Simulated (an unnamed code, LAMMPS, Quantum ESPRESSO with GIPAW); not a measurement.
# Al8Ba3O15: predicting 137Ba and 27Al parameters site by site

The model is an aluminate glass of 26 atoms, Al8Ba3O15, relaxed by DFT.

```tsv
atom	surroundings	further	mean bond (Å)	bridge angle (°)
Al1	Al[4]	next 5 Al (an anion bridges three)	1.766	135
Al2	Al[4]	next 4 Al	1.784	117
Al3	Al[4]	next 5 Al (an anion bridges three)	1.771	133
Al4	Al[4]	next 6 Al (an anion bridges three)	1.772	136
Al5	Al[4]	next 4 Al	1.749	128
Al6	Al[4]	next 5 Al (an anion bridges three)	1.754	113
Al7	Al[4]	next 4 Al	1.770	136
Al8	Al[4]	next 5 Al (an anion bridges three)	1.765	127
Ba9	Ba[7]	-	2.828	-
Ba10	Ba[9]	-	2.852	-
Ba11	Ba[8]	-	2.801	-
```

**Question.** What NMR parameters does DFT with PBE give for these sites (GIPAW shieldings, PAW field gradients)?

Shifts follow from reference lines fitted to measured solids with this functional and these files. 27Al: δ = (560.1 − σ) / 0.902, zero at aqueous Al3+, fitted to 7 measured sites in Al2O3, Al2PO4(OH)3, Al2SiO5, AlOOH, AlPO4 and Na2Al2B2O7, with a scatter of 4.1 ppm (standard error over the points kept). Those crystals were relaxed in atoms and cell by the unnamed code on the PAW set used for this model (soft_2). The σ that goes into the line is σ_iso plus the shape term of a spherical sample, 8.5 ppm here. Of the shifts, all of 27Al (fitted from 12.6 to 70.3 ppm) lie beyond the fitted range, where the error can exceed the scatter.

σ_iso holds no macroscopic shape term. C_Q is for 137Ba and 27Al.

```tsv
atom	σ_iso (ppm)	span (ppm)	δ_iso (ppm)	C_Q (MHz)	η_Q
Al1	474.8	64.8	85.1	8.91	0.62
Al2	478.6	59.4	81.0	-7.74	0.88
Al3	478.5	55.4	81.0	-7.20	0.61
Al4	477.7	37.8	81.9	-5.14	0.97
Al5	467.7	50.5	93.0	-5.49	0.71
Al6	464.9	56.0	96.1	9.54	0.90
Al7	471.1	48.0	89.2	7.07	0.32
Al8	476.6	59.9	83.1	10.38	0.44
Ba9	4977	443	-	145.7	0.37
Ba10	4969	329	-	75.8	0.68
Ba11	4842	613	-	-98.6	0.74
```

Over the 8 sites of class Al[4], δ_iso falls with the mean bond length, by 4.4 ppm for each 0.01 Å (correlation -0.83; few points, so a rough guide). The shares of structural units belong to this one small cell, cooled at 20 K/ps, and are not those of a real glass; strain and the lack of motion tend to raise C_Q of tetrahedral and modifier sites. The cell's shape was held, which leaves principal stresses that differ by up to 6.5 GPa. In tests on four oxide crystals this set-up gave field gradients 4 to 9 % above those of a second PAW code at oxygen, and 6 % below at Al in corundum. The cell is left under a pressure of 6.7 GPa by the relaxation at fixed volume, which shifts bonds, angles and the values that follow them. Spin-orbit coupling is missing, which matters for the heavy atoms and their light neighbours. The response used a single k-point, (¼, ¼, ¼). In tests on three oxide cells of about 25 atoms that left errors of 1 to 3.5 ppm on Si and Al, under 1 ppm on B, Li and H and 5 to 12 ppm on O (r.m.s., against a shifted 2×2×2 mesh); other nuclei were not tested. Spans missed by up to 10 ppm on Si and Al and by tens of ppm on O, so none are given for anions.

Measured cost of this study's runs, whether or not they are used above (PBE, Ba3Al8O15, 26 atoms), on shared hosts:

| program | run | k-mesh | cutoff | hardware | wall time |
| --- | --- | --- | --- | --- | --- |
| unnamed code | SCF and fields at the nuclei | 2×2×2 | 420 eV | 2 threads of Intel Xeon at 2.30GHz | 8.8 s |

Each time is that of one step. Some steps read the files of earlier runs, which need not all be listed here.

[Logs are printed without paths, hosts, clocks, repeated set-up lines and the standing remarks that a program may print on its own settings, such as how far it seeks lower states.]

[Hosts, paths, dates, database ids (printed as entryN), source tags and the programs' standing remarks are cut or masked in the printed files.]

[Where a shifted k mesh is named, it is that of the shielding runs; field gradients and relaxations by the unnamed code can have run on the unshifted mesh.]

[This study's Quantum ESPRESSO runs used a patched development version (8.0dev).]
